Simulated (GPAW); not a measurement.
### Ballistic transport through graphene, current along armchair, 4 cells wide; one C replaced by N, cheap and dear

The cell holds 128 atoms: 127 C and 1 N. Its edges and angles: a = 9.840 Å, b = 12.000 Å, c = 34.087 Å, α = 90.0°, β = 90.0°, γ = 90.0°. Regions: left lead, 48 atoms (48 C); channel, 32 atoms (31 C and 1 N); right lead, 48 atoms (48 C). Vacuum lies along b. The structure is stacked along c, and the current runs across the ab planes.

```yaml
method: GPAW LCAO, PAW setups; Landauer transmission from Green's functions with principal layers (ASE), zero bias (and 1 further level or step)
program: GPAW 26.7.0
settings_of_one_run: szp(dzp) basis, PBE, grid spacing 0.18 Å, smearing width 0.1 eV, energies (-1.5, 1.5, 0.075) eV, broadening 0.001 eV, 5×1×2 SCF mesh, 8 k-points along the leads, period 8.52169 Å, temperature 300 K, bias (0.1, 0.2, 0.5, 1, 1.5, 2) V, repeats 2
cost: 4 runs, 1.6 h in all on 1 thread of Arm Neoverse V1, shared host (the runs of this entry)
notes: The geometry was built from estimated bond lengths and not relaxed, so the numbers describe this model structure. The run had no spin polarisation, so a magnetic state, which chains and small molecules with open shells often have, wasn’t tested. The currents use the zero-bias T(E) throughout, which holds only while the bias is small against the distance to the nearest feature.
conductance: 0.144 G₀
transmission_at_the_fermi_level_mean_of_the_spins: 0.144
```

In the szp basis the junction conducts 0.144 G₀ at 300 K, with T = 0.144 a spin at the Fermi level; the sz basis reaches that conductance within 10 %. Measured against the first run (szp), the nearest curve is that of szp-revPBE (r.m.s. 0.015) and the farthest that of sz (0.13).

[Logs are printed without paths, hosts, clocks, repeated set-up lines and the standing remarks that a program may print on its own settings, such as how far it seeks lower states.]

[Hosts, paths, dates, database ids (printed as entryN), source tags and the programs' standing remarks are cut or masked in the printed files.]
